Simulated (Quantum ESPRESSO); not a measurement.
# puckered GeS, 1 layer, stepped through biaxial strain, part 5 of 7

Aim: how the results for puckered GeS, 1 layer change with biaxial strain.

Quantum ESPRESSO 7.5; plane-wave DFT, PBE, GBRV ultrasoft pseudopotentials.

So far. Step 3 (Relaxation with pw.x, -4 %): The relaxation lowers the energy by 14 meV an atom. Step 6 (Band structure, -4 %): Along this path the valence top lies near X and the conduction bottom near Y.

## Step 7: Relaxation with pw.x, -3 %

Input file m1.relax.in:

```
&control
  prefix = 'm1.relax'
  outdir = './out'
  pseudo_dir = './pseudo'
  nstep = 40
  forc_conv_thr = 0.0003
  calculation = 'relax'
  tstress = .true.
/
&system
  ibrav = 0
  nat = 4
  ntyp = 2
  ecutwfc = 50
  ecutrho = 250
  occupations = 'smearing'
  smearing = 'fd'
  degauss = 0.002
/
&electrons
  conv_thr = 1e-09
  mixing_beta = 0.4
  electron_maxstep = 120
  mixing_mode = 'plain'
/
&ions
/
ATOMIC_SPECIES
  Ge  72.6300  ge_pbe_v1.4.uspp.F.UPF
  S   32.0600  s_pbe_v1.4.uspp.F.UPF
CELL_PARAMETERS angstrom
  4.37917969765000 0.00000000000000 0.00000000000000
  0.00000000000000 3.53118122164000 0.00000000000000
  0.00000000000000 0.00000000000000 17.44000000000000
ATOMIC_POSITIONS crystal
  Ge  0.068135627500 0.000000000000 0.426337155400
  S   0.431864372500 0.500000000000 0.439249835700
  S   0.931864372500 0.000000000000 0.560750164300
  Ge  0.568135627500 0.500000000000 0.573662844600
K_POINTS automatic
  8 8 1 0 0 0
```

Run with:

```sh
OMP_NUM_THREADS=1 mpirun -n 4 pw.x -nk 4 -in m1.relax.in > m1.relax.out
```

Log:

```text
[banner, memory and clock lines left out]
Program PWSCF v.7.5 starts
[...]
Message from routine setup:
[...]
number of electrons       =        40.00
     number of Kohn-Sham states=           24
     kinetic-energy cutoff     =      50.0000  Ry
     charge density cutoff     =     250.0000  Ry
[...]
number of k points=    25  Fermi-Dirac smearing, width (Ry)=  0.0020
[...]
Dense  grid:   121509 G-vectors     FFT dimensions: (  48,  36, 180)
[...]
negative rho (up, down):  1.656E-04 0.000E+00
     Starting wfcs are   26 randomized atomic wfcs
[...]
negative rho (up, down):  2.165E-04 0.000E+00
[...]
estimated scf accuracy    <       0.12804557 Ry
[...]
negative rho (up, down):  2.579E-04 0.000E+00
[...]
estimated scf accuracy    <       0.01418287 Ry
[...]
negative rho (up, down):  3.073E-04 0.000E+00
[...]
estimated scf accuracy    <       0.00386298 Ry
[...]
negative rho (up, down):  3.268E-04 0.000E+00
[...]
estimated scf accuracy    <       0.00018181 Ry
[...]
negative rho (up, down):  3.337E-04 0.000E+00
[...]
estimated scf accuracy    <       0.00003163 Ry
[...]
negative rho (up, down):  3.386E-04 0.000E+00
[...]
estimated scf accuracy    <       0.00000257 Ry
[...]
negative rho (up, down):  3.413E-04 0.000E+00
[...]
estimated scf accuracy    <       0.00000067 Ry
[...]
negative rho (up, down):  3.429E-04 0.000E+00
[...]
estimated scf accuracy    <       0.00000043 Ry
[...]
negative rho (up, down):  3.439E-04 0.000E+00
[...]
estimated scf accuracy    <       0.00000003 Ry
[...]
negative rho (up, down):  3.446E-04 0.000E+00
[...]
estimated scf accuracy    <          2.4E-09 Ry
[...]
negative rho (up, down):  3.456E-04 0.000E+00
[...]
the Fermi energy is    -0.2113 ev
!    total energy              =    -475.56063351 Ry
     estimated scf accuracy    <          6.6E-10 Ry
     smearing contrib. (-TS)   =      -0.00000000 Ry
     internal energy E=F+TS    =    -475.56063351 Ry
[...]
one-electron contribution =   -1377.69265848 Ry
     hartree contribution      =     708.36227244 Ry
     xc contribution           =    -133.38667395 Ry
     ewald contribution        =     327.15642647 Ry
     convergence has been achieved in  11 iterations
     negative rho (up, down):  3.456E-04 0.000E+00
[...]
Total force =     0.034357     Total SCF correction =     0.000104
[...]
negative rho (up, down):  3.456E-04 0.000E+00
[...]
negative rho (up, down):  3.419E-04 0.000E+00
[...]
negative rho (up, down):  3.438E-04 0.000E+00
[...]
estimated scf accuracy    <       0.00006748 Ry
[...]
negative rho (up, down):  3.449E-04 0.000E+00
[...]
estimated scf accuracy    <       0.00000902 Ry
[...]
negative rho (up, down):  3.462E-04 0.000E+00
[...]
estimated scf accuracy    <       0.00000193 Ry
[...]
negative rho (up, down):  3.467E-04 0.000E+00
[...]
estimated scf accuracy    <       0.00000015 Ry
[...]
negative rho (up, down):  3.470E-04 0.000E+00
[...]
estimated scf accuracy    <       0.00000002 Ry
[...]
negative rho (up, down):  3.471E-04 0.000E+00
[...]
estimated scf accuracy    <          1.1E-09 Ry
[...]
negative rho (up, down):  3.472E-04 0.000E+00
[...]
the Fermi energy is    -0.2373 ev
!    total energy              =    -475.56164914 Ry
     estimated scf accuracy    <          2.0E-10 Ry
     smearing contrib. (-TS)   =      -0.00000000 Ry
     internal energy E=F+TS    =    -475.56164914 Ry
[...]
one-electron contribution =   -1375.33040444 Ry
     hartree contribution      =     707.19790689 Ry
     xc contribution           =    -133.37399862 Ry
     ewald contribution        =     325.94484703 Ry
     convergence has been achieved in   7 iterations
     negative rho (up, down):  3.472E-04 0.000E+00
[...]
Total force =     0.024873     Total SCF correction =     0.000041
[...]
negative rho (up, down):  3.472E-04 0.000E+00
[...]
negative rho (up, down):  3.428E-04 0.000E+00
[...]
negative rho (up, down):  3.448E-04 0.000E+00
[...]
estimated scf accuracy    <       0.00007962 Ry
[...]
negative rho (up, down):  3.460E-04 0.000E+00
[...]
estimated scf accuracy    <       0.00001174 Ry
[...]
negative rho (up, down):  3.474E-04 0.000E+00
[...]
estimated scf accuracy    <       0.00000249 Ry
[...]
negative rho (up, down):  3.479E-04 0.000E+00
[...]
estimated scf accuracy    <       0.00000019 Ry
[...]
negative rho (up, down):  3.482E-04 0.000E+00
[...]
estimated scf accuracy    <       0.00000003 Ry
[...]
negative rho (up, down):  3.483E-04 0.000E+00
[...]
estimated scf accuracy    <          1.8E-09 Ry
[...]
negative rho (up, down):  3.484E-04 0.000E+00
[...]
estimated scf accuracy    <          2.4E-10 Ry
[...]
negative rho (up, down):  3.484E-04 0.000E+00
[...]
the Fermi energy is    -0.2638 ev
!    total energy              =    -475.56239851 Ry
     estimated scf accuracy    <          6.1E-11 Ry
     smearing contrib. (-TS)   =      -0.00000000 Ry
     internal energy E=F+TS    =    -475.56239851 Ry
[...]
one-electron contribution =   -1372.68172419 Ry
     hartree contribution      =     705.89146718 Ry
     xc contribution           =    -133.36005193 Ry
     ewald contribution        =     324.58791043 Ry
     convergence has been achieved in   8 iterations
     negative rho (up, down):  3.484E-04 0.000E+00
[...]
Total force =     0.014845     Total SCF correction =     0.000054
[...]
negative rho (up, down):  3.484E-04 0.000E+00
[...]
negative rho (up, down):  3.405E-04 0.000E+00
[...]
negative rho (up, down):  3.434E-04 0.000E+00
[...]
estimated scf accuracy    <       0.00018209 Ry
[...]
negative rho (up, down):  3.453E-04 0.000E+00
[...]
estimated scf accuracy    <       0.00002451 Ry
[...]
negative rho (up, down):  3.476E-04 0.000E+00
[...]
estimated scf accuracy    <       0.00000518 Ry
[...]
negative rho (up, down):  3.485E-04 0.000E+00
[...]
estimated scf accuracy    <       0.00000041 Ry
[...]
negative rho (up, down):  3.490E-04 0.000E+00
[...]
estimated scf accuracy    <       0.00000006 Ry
[...]
negative rho (up, down):  3.492E-04 0.000E+00
[...]
estimated scf accuracy    <          2.0E-09 Ry
[...]
negative rho (up, down):  3.493E-04 0.000E+00
[...]
estimated scf accuracy    <          5.2E-10 Ry
[...]
negative rho (up, down):  3.493E-04 0.000E+00
[...]
estimated scf accuracy    <          1.8E-10 Ry
[...]
negative rho (up, down):  3.494E-04 0.000E+00
[...]
the Fermi energy is    -0.3001 ev
!    total energy              =    -475.56283519 Ry
     estimated scf accuracy    <          1.5E-11 Ry
     smearing contrib. (-TS)   =      -0.00000000 Ry
     internal energy E=F+TS    =    -475.56283519 Ry
[...]
one-electron contribution =   -1368.74189861 Ry
     hartree contribution      =     703.94684349 Ry
     xc contribution           =    -133.33958281 Ry
     ewald contribution        =     322.57180274 Ry
     convergence has been achieved in   9 iterations
     negative rho (up, down):  3.494E-04 0.000E+00
[...]
Total force =     0.001354     Total SCF correction =     0.000021
[...]
negative rho (up, down):  3.494E-04 0.000E+00
[...]
negative rho (up, down):  3.492E-04 0.000E+00
[...]
negative rho (up, down):  3.493E-04 0.000E+00
[...]
estimated scf accuracy    <       0.00000078 Ry
[...]
negative rho (up, down):  3.493E-04 0.000E+00
[...]
estimated scf accuracy    <       0.00000010 Ry
[...]
negative rho (up, down):  3.494E-04 0.000E+00
[...]
estimated scf accuracy    <       0.00000002 Ry
[...]
negative rho (up, down):  3.494E-04 0.000E+00
[...]
estimated scf accuracy    <          1.6E-09 Ry
[...]
negative rho (up, down):  3.495E-04 0.000E+00
[...]
estimated scf accuracy    <          2.6E-10 Ry
[...]
negative rho (up, down):  3.495E-04 0.000E+00
[...]
the Fermi energy is    -0.3015 ev
!    total energy              =    -475.56283800 Ry
     estimated scf accuracy    <          1.3E-11 Ry
     smearing contrib. (-TS)   =      -0.00000000 Ry
     internal energy E=F+TS    =    -475.56283800 Ry
[...]
one-electron contribution =   -1368.49946014 Ry
     hartree contribution      =     703.82716078 Ry
     xc contribution           =    -133.33819520 Ry
     ewald contribution        =     322.44765656 Ry
     convergence has been achieved in   6 iterations
     negative rho (up, down):  3.495E-04 0.000E+00
[...]
Total force =     0.001013     Total SCF correction =     0.000007
[...]
negative rho (up, down):  3.495E-04 0.000E+00
[...]
negative rho (up, down):  3.496E-04 0.000E+00
[...]
negative rho (up, down):  3.495E-04 0.000E+00
[...]
estimated scf accuracy    <       0.00000015 Ry
[...]
negative rho (up, down):  3.495E-04 0.000E+00
[...]
estimated scf accuracy    <       0.00000002 Ry
[...]
negative rho (up, down):  3.495E-04 0.000E+00
[...]
estimated scf accuracy    <          5.0E-09 Ry
[...]
negative rho (up, down):  3.495E-04 0.000E+00
[...]
estimated scf accuracy    <          2.3E-10 Ry
[...]
negative rho (up, down):  3.495E-04 0.000E+00
[...]
estimated scf accuracy    <          5.0E-11 Ry
[...]
negative rho (up, down):  3.495E-04 0.000E+00
[...]
the Fermi energy is    -0.3009 ev
!    total energy              =    -475.56283953 Ry
     estimated scf accuracy    <          3.8E-12 Ry
     smearing contrib. (-TS)   =      -0.00000000 Ry
     internal energy E=F+TS    =    -475.56283953 Ry
[...]
one-electron contribution =   -1368.43793952 Ry
     hartree contribution      =     703.79684827 Ry
     xc contribution           =    -133.33762339 Ry
     ewald contribution        =     322.41587511 Ry
     convergence has been achieved in   6 iterations
     negative rho (up, down):  3.495E-04 0.000E+00
[...]
Total force =     0.001006     Total SCF correction =     0.000010
[...]
negative rho (up, down):  3.495E-04 0.000E+00
[...]
negative rho (up, down):  3.497E-04 0.000E+00
[...]
negative rho (up, down):  3.496E-04 0.000E+00
[...]
estimated scf accuracy    <       0.00000013 Ry
[...]
negative rho (up, down):  3.495E-04 0.000E+00
[...]
estimated scf accuracy    <       0.00000003 Ry
[...]
negative rho (up, down):  3.495E-04 0.000E+00
[...]
estimated scf accuracy    <          3.9E-09 Ry
[...]
negative rho (up, down):  3.495E-04 0.000E+00
[...]
estimated scf accuracy    <          1.7E-10 Ry
[...]
negative rho (up, down):  3.495E-04 0.000E+00
[...]
estimated scf accuracy    <          2.6E-11 Ry
[...]
negative rho (up, down):  3.495E-04 0.000E+00
[...]
the Fermi energy is    -0.2996 ev
!    total energy              =    -475.56284134 Ry
     estimated scf accuracy    <          2.6E-12 Ry
     smearing contrib. (-TS)   =      -0.00000000 Ry
     internal energy E=F+TS    =    -475.56284134 Ry
[...]
one-electron contribution =   -1368.43260380 Ry
     hartree contribution      =     703.79432100 Ry
     xc contribution           =    -133.33723603 Ry
     ewald contribution        =     322.41267750 Ry
     convergence has been achieved in   6 iterations
     negative rho (up, down):  3.495E-04 0.000E+00
[...]
Total force =     0.001020     Total SCF correction =     0.000005
[...]
negative rho (up, down):  3.495E-04 0.000E+00
[...]
negative rho (up, down):  3.499E-04 0.000E+00
[...]
negative rho (up, down):  3.497E-04 0.000E+00
[...]
estimated scf accuracy    <       0.00000029 Ry
[...]
negative rho (up, down):  3.496E-04 0.000E+00
[...]
estimated scf accuracy    <       0.00000006 Ry
[...]
negative rho (up, down):  3.495E-04 0.000E+00
[...]
estimated scf accuracy    <          8.6E-09 Ry
[...]
negative rho (up, down):  3.495E-04 0.000E+00
[...]
estimated scf accuracy    <          5.1E-10 Ry
[...]
negative rho (up, down):  3.494E-04 0.000E+00
[...]
estimated scf accuracy    <          7.6E-11 Ry
[...]
negative rho (up, down):  3.494E-04 0.000E+00
[...]
the Fermi energy is    -0.2973 ev
!    total energy              =    -475.56284409 Ry
     estimated scf accuracy    <          8.2E-12 Ry
     smearing contrib. (-TS)   =      -0.00000000 Ry
     internal energy E=F+TS    =    -475.56284409 Ry
[...]
one-electron contribution =   -1368.48012252 Ry
     hartree contribution      =     703.81798877 Ry
     xc contribution           =    -133.33685905 Ry
     ewald contribution        =     322.43614871 Ry
     convergence has been achieved in   6 iterations
     negative rho (up, down):  3.494E-04 0.000E+00
[...]
Total force =     0.001020     Total SCF correction =     0.000008
[...]
negative rho (up, down):  3.494E-04 0.000E+00
[...]
negative rho (up, down):  3.502E-04 0.000E+00
[...]
negative rho (up, down):  3.499E-04 0.000E+00
[...]
estimated scf accuracy    <       0.00000068 Ry
[...]
negative rho (up, down):  3.496E-04 0.000E+00
[...]
estimated scf accuracy    <       0.00000016 Ry
[...]
negative rho (up, down):  3.495E-04 0.000E+00
[...]
estimated scf accuracy    <       0.00000002 Ry
[...]
negative rho (up, down):  3.494E-04 0.000E+00
[...]
estimated scf accuracy    <          1.4E-09 Ry
[...]
negative rho (up, down):  3.494E-04 0.000E+00
[...]
estimated scf accuracy    <          2.0E-10 Ry
[...]
negative rho (up, down):  3.494E-04 0.000E+00
[...]
estimated scf accuracy    <          3.1E-11 Ry
[...]
negative rho (up, down):  3.494E-04 0.000E+00
[...]
the Fermi energy is    -0.2934 ev
!    total energy              =    -475.56284794 Ry
     estimated scf accuracy    <          3.9E-12 Ry
     smearing contrib. (-TS)   =      -0.00000000 Ry
     internal energy E=F+TS    =    -475.56284794 Ry
[...]
one-electron contribution =   -1368.61215859 Ry
     hartree contribution      =     703.88357938 Ry
     xc contribution           =    -133.33649293 Ry
     ewald contribution        =     322.50222420 Ry
     convergence has been achieved in   7 iterations
     negative rho (up, down):  3.494E-04 0.000E+00
[...]
Total force =     0.000986     Total SCF correction =     0.000005
[...]
negative rho (up, down):  3.494E-04 0.000E+00
[...]
negative rho (up, down):  3.507E-04 0.000E+00
[...]
```

The job ended after 7 min (4 MPI ranks of Arm Neoverse V1, shared host; peak memory 0.9 GiB).

Step by step:

| step | energy less that of the first step (eV) | largest force (eV/Å) |
| --- | --- | --- |
| 1 | 0.0000 | 0.4718 |
| 2 | -0.0138 | 0.3412 |
| 3 | -0.0240 | 0.2022 |
| 4 | -0.0300 | 0.0219 |
| 5 | -0.0300 | 0.0159 |
| 6 | -0.0300 | 0.0139 |
| 7 | -0.0300 | 0.0140 |
| 8 | -0.0301 | 0.0158 |
| 9 | -0.0301 | 0.0166 |
| 10 | -0.0302 | 0.0159 |
| 11 | -0.0302 | 0.0116 |
| 12 | -0.0303 | 0.0089 |
| 13 | -0.0303 | 0.0053 |

The atoms that moved most (Å):

| atom | dx | dy | dz | length |
| --- | --- | --- | --- | --- |
| S3 | 0.034 | 0.000 | 0.019 | 0.039 |
| S2 | 0.034 | 0.000 | -0.019 | 0.039 |
| Ge1 | -0.034 | 0.000 | -0.010 | 0.035 |
| Ge4 | -0.034 | 0.000 | 0.010 | 0.035 |

Final coordinates:

```xyz
4
Lattice="4.3792 0.0000 0.0000 0.0000 3.5312 0.0000 0.0000 0.0000 17.4400" Properties=species:S:1:pos:R:3
Ge    0.2647    0.0000    7.4252
S     1.9249    1.7656    7.6415
S     4.1145    0.0000    9.7985
Ge    2.4543    1.7656   10.0148
```

The relaxation lowers the energy by 8 meV an atom.

This step gave:

```
free energy  : -6470.3623 eV
Fermi energy : -0.2767 eV
```

## Step 8: SCF with pw.x, -3 %

Input file m1.scf.in:

```
&control
  prefix = 'm1.scf'
  outdir = './out'
  pseudo_dir = './pseudo'
  calculation = 'scf'
  tprnfor = .true.
/
&system
  ibrav = 0
  nat = 4
  ntyp = 2
  ecutwfc = 40
  ecutrho = 200
  occupations = 'smearing'
  smearing = 'fd'
  degauss = 0.002
  nbnd = 24
/
&electrons
  conv_thr = 1e-09
  mixing_beta = 0.4
  electron_maxstep = 120
  mixing_mode = 'plain'
/
ATOMIC_SPECIES
  Ge  72.6300  ge_pbe_v1.4.uspp.F.UPF
  S   32.0600  s_pbe_v1.4.uspp.F.UPF
CELL_PARAMETERS angstrom
  4.37917969765000 0.00000000000000 0.00000000000000
  0.00000000000000 3.53118122164000 0.00000000000000
  0.00000000000000 0.00000000000000 17.44000000000000
ATOMIC_POSITIONS crystal
  Ge  0.060443759500 0.000000000000 0.425754577300
  S   0.439556240500 0.500000000000 0.438158761100
  S   0.939556240500 0.000000000000 0.561841238900
  Ge  0.560443759500 0.500000000000 0.574245422700
K_POINTS automatic
  8 8 1 0 0 0
```

Run with:

```sh
OMP_NUM_THREADS=1 mpirun -n 4 pw.x -nk 4 -in m1.scf.in > m1.scf.out
```

Log:

```text
[banner, memory and clock lines left out]
Program PWSCF v.7.5 starts
[...]
Message from routine setup:
[...]
number of electrons       =        40.00
     number of Kohn-Sham states=           24
     kinetic-energy cutoff     =      40.0000  Ry
     charge density cutoff     =     200.0000  Ry
[...]
number of k points=    25  Fermi-Dirac smearing, width (Ry)=  0.0020
[...]
Dense  grid:    86851 G-vectors     FFT dimensions: (  40,  32, 150)
[...]
negative rho (up, down):  2.402E-04 0.000E+00
     Starting wfcs are   26 randomized atomic wfcs
[...]
negative rho (up, down):  1.142E-04 0.000E+00
[...]
estimated scf accuracy    <       0.13738203 Ry
[...]
negative rho (up, down):  4.482E-05 0.000E+00
[...]
estimated scf accuracy    <       0.01445491 Ry
[...]
negative rho (up, down):  7.459E-05 0.000E+00
[...]
estimated scf accuracy    <       0.00395439 Ry
[...]
negative rho (up, down):  6.459E-05 0.000E+00
[...]
estimated scf accuracy    <       0.00020377 Ry
[...]
negative rho (up, down):  5.509E-05 0.000E+00
[...]
estimated scf accuracy    <       0.00002735 Ry
[...]
negative rho (up, down):  5.265E-05 0.000E+00
[...]
estimated scf accuracy    <       0.00000225 Ry
[...]
negative rho (up, down):  5.409E-05 0.000E+00
[...]
estimated scf accuracy    <       0.00000059 Ry
[...]
negative rho (up, down):  5.602E-05 0.000E+00
[...]
estimated scf accuracy    <       0.00000031 Ry
[...]
negative rho (up, down):  5.754E-05 0.000E+00
[...]
estimated scf accuracy    <       0.00000002 Ry
[...]
negative rho (up, down):  5.859E-05 0.000E+00
[...]
estimated scf accuracy    <          2.3E-09 Ry
[...]
negative rho (up, down):  5.927E-05 0.000E+00
[...]
estimated scf accuracy    <          1.0E-09 Ry
[...]
negative rho (up, down):  6.036E-05 0.000E+00
[...]
the Fermi energy is    -0.2521 ev
!    total energy              =    -475.56201969 Ry
     estimated scf accuracy    <          1.3E-10 Ry
     smearing contrib. (-TS)   =      -0.00000000 Ry
     internal energy E=F+TS    =    -475.56201969 Ry
[...]
one-electron contribution =   -1369.95723650 Ry
     hartree contribution      =     704.55379042 Ry
     xc contribution           =    -133.33805336 Ry
     ewald contribution        =     323.17947976 Ry
     convergence has been achieved in  12 iterations
     negative rho (up, down):  6.036E-05 0.000E+00
[...]
Total force =     0.000303     Total SCF correction =     0.000043
[...]
```

It took 37 s on 4 MPI ranks; peak memory 0.57 GiB; 2.5 min of CPU time.

Numbers from this step:

* free energy: -6470.3509 eV
* Fermi energy: -0.2521 eV
* valence top, on the run's zero: -1.059 eV
* conduction bottom, on the run's zero: 0.3037 eV
* gap by band count: 1.362 eV

(Part 5 of 7 ends here.)

[Logs are printed without paths, hosts, clocks, repeated set-up lines and the standing remarks that a program may print on its own settings, such as how far it seeks lower states.]

[Hosts, paths, dates, database ids (printed as entryN), source tags and the programs' standing remarks are cut or masked in the printed files.]

[Maps of the electrostatic potential energy from the unnamed code leave out the sawtooth potential of an applied field or a dipole correction, so their vacuum need not be flat; planar profiles and work functions include it.]
